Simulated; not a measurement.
# Scatterers in a Ir chain started as a strip of triangles, part 2 of 3

Aim: how strongly do single defects scatter electrons in this chain?

DFT PBE, plane waves, PAW; relaxation of a chain's period (the session's first sound run).

So far. Step 2 (Relaxing the period): The cell's length comes to 2.438 Å with an absolute moment of 1.30 μB a cell.

## Step 3: The perfect wire

This step: DFT PBE, plane waves, PAW; channels and complex bands of a perfect chain.

At the relaxed period the Bloch states of the perfect chain are found at each energy: those that move forward count the open channels, and those that decay describe how a disturbance dies away inside the wire itself. An energy step of 0.035 eV is under the 0.039 eV that the program asks for its thermal average at 300 K.

File input.yaml:

```yaml
crystal:
  lattice:
    - [9.0, 0.0, 0.0]
    - [0.0, 7.5, 0.0]
    - [0.0, 0.0, 2.4377243452]
  atoms:
    - { symbol: Ir, position: [0.375548242, 0.5, 0.0], spin: 0.5 }
    - { symbol: Ir, position: [0.624451758, 0.5, 0.5], spin: 0.5 }
magnetization:
  spin_polarized: true
kpoints:
  mp_grid: { grid: [1, 1, 33] }
scf:
  occupations: { method: fermi_dirac, width: 0.05 }
hamiltonian:
  xc: pbe
output:
  transmission:
    e_range: [-2, 2]
    de: 0.035
    kmesh: [1, 1]
    reduced_basis: true
    leads: [[0, 0]]
```

On the command line:

```console
$ dft run input.yaml --threads 4 --pin off --max-ram 8192MiB --backend cpu --events-out ev --progress --plain --runs-dir out
```

Numbers of over 12 decimals in the logs are rounded to 6 here.

Output:

```text
[...]
Crystal: 2 atoms, lattice volume = 164.546 Å³
Basis set: ecut = 420 eV, 3191 PW (Γ)
Bands: 22, of which v1, the nominal top of the filled ones, is band 17 counted from 1 (16 counted from 0)
Symmetry: 8 space group operations
[...]
k-points: 17 of 33
[...]
Starting moments: Σ|m| = 1 μB on 2 of 2 sites
[...]
SCF iter   1: F=—  HF=-23864.241804 eV  |F-HF|=—  |Δ(HF+E_count)|=         —  Δρ=1.32e-2 (↑1.32e-2 ↓1.24e-2)  dr2=1.67e0  dr2_m=2.60e-2  M=0.695 μB ∫|m|=0.696 μB  β_m=0.30  ethr=3.10e-3  ⟨swp⟩=6.4  Hψ=3461  notcnv=0
[...]
SCF iter  12: F=-23864.712020 eV  HF=-23864.712020 eV  |F-HF|=1.60e-10  |Δ(HF+E_count)|=   2.77e-9  Δρ=3.63e-7 (↑3.63e-7 ↓2.53e-7)  dr2=7.59e-11  dr2_m=1.21e-10  M=1.411 μB ∫|m|=1.420 μB  ethr=3.09e-12  ⟨swp⟩=3.2  Hψ=1782  notcnv=0
SCF 1 converged in 12 iterations: F = -23864.712020 eV  dr2 = 7.59e-11
[...]
transmission: 6 of 36 steps passed
transmission: 9 of 36 steps passed
[...]
transmission: 36 of 36 steps passed
SCF converged after 12 iterations
Magnetization: 1.4108 μB (17.7054 up, 16.2946 down)
Absolute magnetization: 1.4198 μB (∫|ρ↑−ρ↓|, with the PAW one-centre terms)
[...]
Per-site moments (μB) at R_I (Å): [(0.540550, 1.005561292395), (0.540550, 1.005561292395)]
Free energy (F): -23864.712020 eV
[...]
Internal energy: -23864.673943 eV  (E = F + TS)
E sigma→0 (E₀):  -23864.692981 eV
Entropy (-TS):   -0.038077 eV (-19.038 meV/atom)
Fermi energy:    -0.178611 eV
[...]
--- Band table (eV; the first three rows and the last of 34) ---
  k-point 0 ↑: bands = [... 13 lower, -1.4444, -1.0720, -0.9486, -0.6596, 0.5679, 1.0392, 1.7094, 1.9764, ... 1 higher]
  k-point 1 ↑: bands = [... 13 lower, -1.4350, -1.1798, -1.0802, -0.4466, 0.5141, 0.8670, 1.3933, 2.1361, ... 1 higher]
  k-point 2 ↑: bands = [... 13 lower, -1.5344, -1.4001, -1.1088, -0.1513, 0.3665, 0.5102, 0.9462, 2.4585, ... 1 higher]
  k-point 16 ↓: bands = [... 13 lower, -0.2683, -0.2268, -0.1395, 0.3797, 0.4676, 4.6668, 4.9919, 8.5448, ... 1 higher]
--- Transmission ---
  basis      : 595 plane waves across, 3 finite elements along
  points     : 1, standing for a mesh of 1 x 1
  filling    : by the input's occupations and mesh, since the crystals that have channels conduct as metals do. If one of these is a semiconductor, that mesh has misplaced its level
  energies   : 115 from -2.000000 to 1.990000 eV about the Fermi level, 0.035000 eV apart; the leads are filled to 0.000000 eV, and channels, transmission and decay are at -0.005000 eV
  crystal 0  : Ir2, at the sites [0, 0], period 2.4377 Å: whole cells are its period
    offset         : up to 0.0000 Å between an atom of the period and one for which it stands
    filled         : 3.6 meV under the level at which it is neutral
    channels       : 7.000000e0 up, 9.000000e0 down
    conductance    : 9.1558e14 S/m² at 300 K; may be off by some 0.0 % by where its bands' edges are placed, 0.0 % from the distance to neutral
```

Elapsed: 18 s, on 4 threads of AMD EPYC 9R45, shared host; peak memory 0.73 GiB; 61 s of CPU time.

This step gave:

| Quantity | Value |
| --- | --- |
| energy at zero smearing | -23864.6930 eV |
| total moment | 1.411 μB |
| absolute moment | 1.420 μB |
| channels at the energy nearest the Fermi level, spin up | 7 |
| channels at the energy nearest the Fermi level, spin down | 9 |
| conductance of the lead as this run defines it | 7.976 G₀ |
| band gap | 0 eV |

The open channels of the lead by energy, zero at the Fermi level:

```tsv
energy (eV)	spin up	spin down
-2.000	5	4
-1.895	5	5
-1.790	5	5
-1.685	5	5
-1.615	7	5
-1.510	7	5
-1.405	7	5
-1.300	7	5
-1.195	8	5
-1.090	8	7
-0.985	8	7
-0.915	8	7
-0.810	7	7
-0.705	8	8
-0.600	8	8
-0.495	8	8
-0.390	9	7
-0.285	7	9
-0.215	7	8
-0.110	7	8
-0.005	7	9
0.100	7	9
0.205	7	7
0.310	5	7
0.415	5	7
0.485	5	7
0.590	5	7
0.695	5	5
0.800	4	5
0.905	4	5
1.010	4	5
1.115	4	5
1.185	4	4
1.290	3	4
1.395	3	4
1.500	3	4
1.605	3	3
1.710	3	3
1.815	3	3
1.885	3	3
```

Spin up; the slowest values at each energy, most degenerate partners merged, listed up to 1.5 1/Å. Im kz of the slowest decaying states against energy, zero at the Fermi level:

```tsv
energy (eV)	decay 1 (Å⁻¹)	decay 2 (Å⁻¹)	decay 3 (Å⁻¹)	decay 4 (Å⁻¹)
-2.000	0.190	0.323	0.615	1.00
-1.790	0.128	0.300	0.530	0.950
-1.615	0.275	0.440	0.899	1.15
-1.405	0.236	0.285	0.826	1.12
-1.195	0.189	0.734	1.09	1.21
-0.985	0.136	0.601	1.06	1.19
-0.810	0.0762	0.338	1.04	1.17
-0.600	0.0330	0.356	1.01	1.15
-0.390	0.325	0.979	1.12	1.16
-0.215	0.253	0.302	0.955	1.10
-0.005	0.372	0.464	0.927	1.08
0.205	0.452	0.557	0.900	1.05
0.415	0.143	0.513	0.623	0.874
0.590	0.199	0.555	0.667	0.855
0.800	0.0764	0.247	0.597	0.711
1.010	0.163	0.287	0.633	0.747
1.185	0.204	0.315	0.659	0.774
1.395	0.0663	0.240	0.346	0.687
1.605	0.0839	0.267	0.374	0.712
1.815	0.0825	0.289	0.400	0.734
```

Spin down; the slowest values at each energy, most degenerate partners merged, listed up to 1.5 1/Å. Im kz of the slowest decaying states against energy, zero at the Fermi level:

```tsv
energy (eV)	decay 1 (Å⁻¹)	decay 2 (Å⁻¹)	decay 3 (Å⁻¹)	decay 4 (Å⁻¹)
-2.000	0.145	0.241	0.349	0.752
-1.790	0.232	0.337	0.693	1.08
-1.615	0.212	0.323	0.638	1.05
-1.405	0.169	0.300	0.560	1.000
-1.195	0.0818	0.269	0.464	0.948
-0.985	0.230	0.331	0.888	1.11
-0.810	0.119	0.192	0.831	1.09
-0.600	0.137	0.748	1.06	1.16
-0.390	0.0314	0.0521	0.636	1.03
-0.215	0.0388	0.176	0.473	1.01
-0.005	0.344	0.977	1.09	1.13
0.205	0.171	0.308	0.948	1.06
0.415	0.206	0.321	0.920	1.03
0.590	0.398	0.402	0.898	1.01
0.800	0.126	0.467	0.510	0.873
1.010	0.194	0.522	0.583	0.849
1.185	0.0817	0.235	0.559	0.630
1.395	0.167	0.274	0.598	0.677
1.605	0.0045	0.213	0.307	0.632
1.815	0.0622	0.246	0.337	0.661
```

By hand: the program gives 9.1558 × 10^14 S/m² over the cell's cross-section of 67.50 Å² = 6.750 × 10^-19 m², so one cell conducts 6.180 × 10^-4 S. Divided by G0 = 2e²/h = 7.748 × 10^-5 S this is 7.98 G0, a resistance of 1.62 kΩ.

At the computed energy nearest the Fermi level there are 7 spin-up and 9 spin-down channels, and the thermal average gives 7.98 G₀.

## Step 4: Relaxing the junction

This step: DFT PBE, plane waves, PAW; relaxation of a junction in a chain, ends held.

System of this step: Ir chain started as a strip of triangles, one Ir replaced by B. The cell holds 18 atoms: 17 Ir and 1 B. Its edges and angles: a = 9.000 Å, b = 7.500 Å, c = 21.940 Å, α = 90.0°, β = 90.0°, γ = 90.0°. Regions: held atoms, 12 atoms (12 Ir); free atoms, 6 atoms (5 Ir and 1 B). Vacuum lies along a and b. The structure's axis is c.

6 atoms at the defect are free to relax, while 12 stay where the perfect chain has them, so that the ends still repeat as a lead.

File input.yaml:

```yaml
crystal:
  lattice:
    - [9.0, 0.0, 0.0]
    - [0.0, 7.5, 0.0]
    - [0.0, 0.0, 21.9395191068]
  atoms:
    - { symbol: Ir, position: [0.375548242, 0.5, 0.0], spin: 0.5 }
    - { symbol: Ir, position: [0.624451758, 0.5, 0.055555556], spin: 0.5 }
    - { symbol: Ir, position: [0.375548242, 0.5, 0.111111111], spin: 0.5 }
    - { symbol: Ir, position: [0.624451758, 0.5, 0.166666667], spin: 0.5 }
    - { symbol: Ir, position: [0.375548242, 0.5, 0.222222222], spin: 0.5 }
    - { symbol: Ir, position: [0.624451758, 0.5, 0.277777778], spin: 0.5 }
    - { symbol: Ir, position: [0.375548242, 0.5, 0.333333333], spin: 0.5 }
    - { symbol: Ir, position: [0.624451758, 0.5, 0.388888889], spin: 0.5 }
    - { symbol: B, position: [0.375548242, 0.5, 0.444444444] }
    - { symbol: Ir, position: [0.624451758, 0.5, 0.5], spin: 0.5 }
    - { symbol: Ir, position: [0.375548242, 0.5, 0.555555556], spin: 0.5 }
    - { symbol: Ir, position: [0.624451758, 0.5, 0.611111111], spin: 0.5 }
    - { symbol: Ir, position: [0.375548242, 0.5, 0.666666667], spin: 0.5 }
    - { symbol: Ir, position: [0.624451758, 0.5, 0.722222222], spin: 0.5 }
    - { symbol: Ir, position: [0.375548242, 0.5, 0.777777778], spin: 0.5 }
    - { symbol: Ir, position: [0.624451758, 0.5, 0.833333333], spin: 0.5 }
    - { symbol: Ir, position: [0.375548242, 0.5, 0.888888889], spin: 0.5 }
    - { symbol: Ir, position: [0.624451758, 0.5, 0.944444444], spin: 0.5 }
magnetization:
  spin_polarized: true
kpoints:
  mp_grid: { grid: [1, 1, 3] }
scf:
  occupations: { method: fermi_dirac, width: 0.05 }
hamiltonian:
  xc: pbe
relax:
  constraints: [{ sites: [0, 1, 2, 3, 4, 5, 12, 13, 14, 15, 16, 17] }]
  f_tol: 0.03
  max_steps: 40
```

Output:

```text
Warning: crystal.symmetry: narrowed to the stabiliser of the relax constraints — unitary ops 4 → 2; lowered at sites 5, 11 (the operations that carried what is held of a site onto what its image site leaves free; the constrained walk keeps no symmetry that its constraints do not admit)
[...]
Crystal: 18 atoms, lattice volume = 1480.918 Å³
Basis set: ecut = 420 eV, 29011 PW (Γ), exchange–correlation on 128×108×300 points (8 copies of the dense FFT grid, shifted against one another)
Bands: 181, of which v1, the nominal top of the filled ones, is band 146 counted from 1 (145 counted from 0)
Symmetry: 2 space group operations
k-points: 2 of 3 (time reversal used)
[...]
Starting moments: Σ|m| = 8.5 μB on 17 of 18 sites
[...]
SCF iter   1: F=—  HF=-202999.802958 eV  |F-HF|=—  |Δ(HF+E_count)|=         —  Δρ=1.30e-2 (↑1.30e-2 ↓1.20e-2)  dr2=1.48e1  dr2_m=2.12e-1  M=8.537 μB ∫|m|=8.549 μB  β_m=0.30  ethr=3.10e-3  ⟨swp⟩=6.0  Hψ=2611  notcnv=0  defer=15
[...]
SCF iter  12: F=-203003.689061 eV  HF=-203003.689066 eV  |F-HF|=5.13e-6  |Δ(HF+E_count)|=   4.22e-6  Δρ=1.45e-5 (↑1.07e-5 ↓1.45e-5)  dr2=7.16e-6  dr2_m=1.49e-6  M=11.914 μB ∫|m|=12.032 μB  ethr=7.71e-9  ⟨swp⟩=1.8  Hψ=2491  notcnv=0
SCF 1 converged in 12 iterations: F = -203003.689061 eV  dr2 = 7.16e-6
[...]
relax step   1: F+E_penalty+E_count = -203003.68906073 eV  Δ(F+E_penalty+E_count) = +0.000e0 eV  max|allowed force component| = 2.150e0 eV/Å  Δτ_max = 0.0000 Å  (12 SCF iters, dr2 threshold 2.25e-5 eV, accepted)
[...]
SCF iter   8: F=-203004.658431 eV  HF=-203004.658452 eV  |F-HF|=2.11e-5  |Δ(HF+E_count)|=   1.62e-5  Δρ=2.42e-5 (↑1.70e-5 ↓2.42e-5)  dr2=2.69e-5  dr2_m=3.92e-6  M=12.430 μB ∫|m|=12.558 μB  ethr=1.51e-8  ⟨swp⟩=1.2  Hψ=1842  notcnv=0
SCF 2 converged in 8 iterations: F = -203004.658431 eV  dr2 = 2.69e-5
[...]
relax step   2: F+E_penalty+E_count = -203004.65843095 eV  Δ(F+E_penalty+E_count) = -9.694e-1 eV  max|allowed force component| = 1.489e0 eV/Å  Δτ_max = 0.1906 Å  (8 SCF iters, dr2 threshold 1.00e-4 eV, accepted)
SCF iter   1: F=—  HF=-203004.960802 eV  |F-HF|=—  |Δ(HF+E_count)|=         —  Δρ=1.79e-3 (↑1.75e-3 ↓1.79e-3)  dr2=2.78e-1  dr2_m=7.32e-3  M=12.551 μB ∫|m|=12.692 μB  β_m=0.30  ethr=1.79e-3  ⟨swp⟩=4.0  Hψ=1479  notcnv=0  defer=43
[...]
SCF iter   7: F=-203004.920042 eV  HF=-203004.920051 eV  |F-HF|=8.97e-6  |Δ(HF+E_count)|=   2.52e-5  Δρ=2.17e-5 (↑2.04e-5 ↓2.17e-5)  dr2=1.70e-5  dr2_m=3.99e-6  M=12.750 μB ∫|m|=12.908 μB  ethr=2.28e-8  ⟨swp⟩=2.0  Hψ=2290  notcnv=0
SCF 3 converged in 7 iterations: F = -203004.920042 eV  dr2 = 1.70e-5
[...]
relax step   3: F+E_penalty+E_count = -203004.92004219 eV  Δ(F+E_penalty+E_count) = -2.616e-1 eV  max|allowed force component| = 5.056e-1 eV/Å  Δτ_max = 0.1949 Å  (7 SCF iters, dr2 threshold 1.00e-4 eV, accepted)
[...]
relax step   4: F+E_penalty+E_count = -203005.07625775 eV  Δ(F+E_penalty+E_count) = -1.562e-1 eV  max|allowed force component| = 3.424e-1 eV/Å  Δτ_max = 0.1943 Å  (10 SCF iters, dr2 threshold 2.95e-5 eV, accepted)
[...]
relax step   5: F+E_penalty+E_count = -203005.24939137 eV  Δ(F+E_penalty+E_count) = -1.731e-1 eV  max|allowed force component| = 5.207e-1 eV/Å  Δτ_max = 0.2000 Å  (11 SCF iters, dr2 threshold 1.35e-5 eV, accepted)
[...]
relax step   6: F+E_penalty+E_count = -203005.33266520 eV  Δ(F+E_penalty+E_count) = -8.327e-2 eV  max|allowed force component| = 3.219e-1 eV/Å  Δτ_max = 0.1982 Å  (8 SCF iters, dr2 threshold 1.00e-4 eV, accepted)
[...]
relax step   7: F+E_penalty+E_count = -203005.34050860 eV  Δ(F+E_penalty+E_count) = -7.843e-3 eV  max|allowed force component| = 4.138e-2 eV/Å  Δτ_max = 0.0381 Å  (6 SCF iters, dr2 threshold 3.96e-5 eV, accepted)
SCF iter   1: F=—  HF=-203005.342246 eV  |F-HF|=—  |Δ(HF+E_count)|=         —  Δρ=2.61e-4 (↑2.49e-4 ↓2.61e-4)  dr2=2.87e-3  dr2_m=2.57e-4  M=15.009 μB ∫|m|=15.206 μB  β_m=0.65  ethr=1.47e-5  ⟨swp⟩=3.0  Hψ=1276  notcnv=0  defer=48
[...]
SCF iter   9: F=-203005.341270 eV  HF=-203005.341270 eV  |F-HF|=1.62e-8  |Δ(HF+E_count)|=   1.02e-8  Δρ=7.11e-7 (↑5.91e-7 ↓7.11e-7)  dr2=2.26e-8  dr2_m=3.13e-9  M=15.021 μB ∫|m|=15.219 μB  ethr=2.58e-11  ⟨swp⟩=2.0  Hψ=2213  notcnv=0
SCF 8 converged in 9 iterations: F = -203005.341270 eV  dr2 = 2.26e-8
relax step   8: F+E_penalty+E_count = -203005.34127048 eV  Δ(F+E_penalty+E_count) = -7.619e-4 eV  max|allowed force component| = 2.797e-2 eV/Å  Δτ_max = 0.0215 Å  (9 SCF iters, accepted)
SCF converged after 9 iterations
Magnetization: 15.0213 μB (153.5106 up, 138.4894 down)
Absolute magnetization: 15.2189 μB (∫|ρ↑−ρ↓|, with the PAW one-centre terms)
[...]
Per-site moments (μB) at R_I (Å): [(0.594564, 1.005561), (0.641760, 1.005561), (0.725901, 1.005561), (0.657487, 1.005561), (0.845247, 1.005561), (0.557426, 1.005561), (0.594930, 0.843107), (0.393900, 0.897378), (-0.014731, 0.833579), (0.425364, 0.906377), (0.588404, 0.833579), (0.461458, 1.011057), (0.778309, 1.005561), (0.696392, 1.005561), (0.753905, 1.005561), (0.625310, 1.005561), (0.630620, 1.005561), (0.581651, 1.005561)]
Free energy (F): -203005.341270 eV
[...]
Internal energy: -203004.961825 eV  (E = F + TS)
E sigma→0 (E₀):  -203005.151548 eV
Entropy (-TS):   -0.379446 eV (-21.080 meV/atom)
Fermi energy:    -0.317931 eV
[...]
--- Forces (eV/Å), atoms counted from 1 ---
  atom   1  Ir     0.10350184     0.00000000     0.04716134
  atom   2  Ir     0.04129581     0.00000000     0.19576554
  atom   3  Ir     0.14496962     0.00000000    -0.00316944
  atom   4  Ir    -0.55183870     0.00000000     0.17090322
  atom   5  Ir     0.73563663     0.00000000     0.54607373
  atom   6  Ir    -0.33852760     0.00000000     0.13620139
  atom   7  Ir    -0.00375336     0.00000000    -0.02095554
  atom   8  Ir     0.01040206     0.00000000     0.02797438
  atom   9  B     -0.01747939     0.00000000    -0.01332449
  atom  10  Ir    -0.00662829     0.00000000     0.02690146
  atom  11  Ir     0.01878563     0.00000000    -0.01439696
  atom  12  Ir     0.01081497     0.00000000     0.00429921
  atom  13  Ir     0.28727821     0.00000000    -0.49124286
  atom  14  Ir    -0.60946947     0.00000000    -0.32107176
  atom  15  Ir     0.34995972     0.00000000    -0.04531325
  atom  16  Ir     0.01761990     0.00000000    -0.17309386
  atom  17  Ir     0.02542934     0.00000000    -0.04609501
  atom  18  Ir    -0.21805796     0.00000000    -0.02661070
  max |Σ_I F_I| component: 6.11e-5 eV/Å
--- Relaxed structure (8 steps of the walk, 8 accepted, 0 SCFs on fresh bases) ---
  F+E_penalty+E_count = -203005.34127048 eV   max|allowed force component| = 2.797e-2 eV/Å
  atoms:
    - { symbol: Ir, position: [0.375548, 0.5, -5.555553914281406e-11] }
    - { symbol: Ir, position: [0.624451758, 0.5, 0.055556] }
    - { symbol: Ir, position: [0.375548, 0.5, 0.111111] }
    - { symbol: Ir, position: [0.624451758, 0.5, 0.166667] }
    - { symbol: Ir, position: [0.375548, 0.5, 0.222222] }
    - { symbol: Ir, position: [0.624451758, 0.5, 0.277778] }
    - { symbol: Ir, position: [0.415162, 0.5, 0.351104] }
    - { symbol: Ir, position: [0.673440, 0.5, 0.388853] }
    - { symbol: B, position: [0.468803, 0.5, 0.441629] }
    - { symbol: Ir, position: [0.668853, 0.5, 0.499038] }
    - { symbol: Ir, position: [0.406830, 0.5, 0.530158] }
    - { symbol: Ir, position: [0.608130, 0.5, 0.608546] }
    - { symbol: Ir, position: [0.375548, 0.5, 0.666667] }
    - { symbol: Ir, position: [0.624451758, 0.5, 0.722222] }
    - { symbol: Ir, position: [0.375548, 0.5, 0.777778] }
    - { symbol: Ir, position: [0.624451758, 0.5, 0.833333] }
    - { symbol: Ir, position: [0.375548, 0.5, 0.888889] }
    - { symbol: Ir, position: [0.624451758, 0.5, 0.944444] }
```

The job ended after 95 s (4 threads; peak memory 4 GiB).

Step by step:

```tsv
step	energy less that of the first step (eV)	largest force component (eV/Å)
1	0.0000	2.1504
2	-0.9694	1.4893
3	-1.2310	0.5056
4	-1.3872	0.3424
5	-1.5603	0.5207
6	-1.6436	0.3219
7	-1.6514	0.0414
8	-1.6522	0.0280
```

The atoms that moved most (Å):

```tsv
atom	dx	dy	dz	length
B9	0.839	0.000	-0.062	0.842
Ir11	0.282	0.000	-0.557	0.624
Ir7	0.357	0.000	0.390	0.528
Ir8	0.441	0.000	-0.001	0.441
Ir10	0.400	0.000	-0.021	0.400
Ir12	-0.147	0.000	-0.056	0.157
```

The relaxed structure:

```cif
data_structure
_symmetry_space_group_name_H-M 'P 1'
_symmetry_Int_Tables_number 1
_cell_length_a 9.0000
_cell_length_b 7.5000
_cell_length_c 21.9395
_cell_angle_alpha 90.000
_cell_angle_beta 90.000
_cell_angle_gamma 90.000
_cell_volume 1480.92
loop_
_atom_site_label
_atom_site_type_symbol
_atom_site_fract_x
_atom_site_fract_y
_atom_site_fract_z
_atom_site_occupancy
Ir1 Ir 0.37555 0.50000 0.00000 1
Ir2 Ir 0.62445 0.50000 0.05556 1
Ir3 Ir 0.37555 0.50000 0.11111 1
Ir4 Ir 0.62445 0.50000 0.16667 1
Ir5 Ir 0.37555 0.50000 0.22222 1
Ir6 Ir 0.62445 0.50000 0.27778 1
Ir7 Ir 0.41516 0.50000 0.35110 1
Ir8 Ir 0.67344 0.50000 0.38885 1
B9 B 0.46880 0.50000 0.44163 1
Ir10 Ir 0.66885 0.50000 0.49904 1
Ir11 Ir 0.40683 0.50000 0.53016 1
Ir12 Ir 0.60813 0.50000 0.60855 1
Ir13 Ir 0.37555 0.50000 0.66667 1
Ir14 Ir 0.62445 0.50000 0.72222 1
Ir15 Ir 0.37555 0.50000 0.77778 1
Ir16 Ir 0.62445 0.50000 0.83333 1
Ir17 Ir 0.37555 0.50000 0.88889 1
Ir18 Ir 0.62445 0.50000 0.94444 1
```

This step gave:

```
energy at zero smearing : -203005.1515 eV
total moment            : 15.02 μB
absolute moment         : 15.22 μB
```

Site moment by atom:

```tsv
atom	site moment (μB)
Ir1	0.595
Ir2	0.642
Ir3	0.726
Ir4	0.657
Ir5	0.845
Ir6	0.557
Ir7	0.595
Ir8	0.394
B9	-0.015
Ir10	0.425
Ir11	0.588
Ir12	0.461
Ir13	0.778
Ir14	0.696
Ir15	0.754
Ir16	0.625
Ir17	0.631
Ir18	0.582
```

The largest force component on a free atom ends at 0.028 eV/Å, under the limit of 0.03. B ends nearest to Ir at 2.02 Å, Ir at 2.04 Å, Ir at 2.18 Å and Ir at 2.20 Å. 2 atoms of the wire itself, hydrogen apart, moved by over 0.45 Å, up to 0.62 Å.

[end of part 2 of 3]

[Logs are printed without paths, hosts, clocks, repeated set-up lines and the standing remarks that a program may print on its own settings, such as how far it seeks lower states.]

[Hosts, paths, dates, database ids (printed as entryN), source tags and the programs' standing remarks are cut or masked in the printed files.]
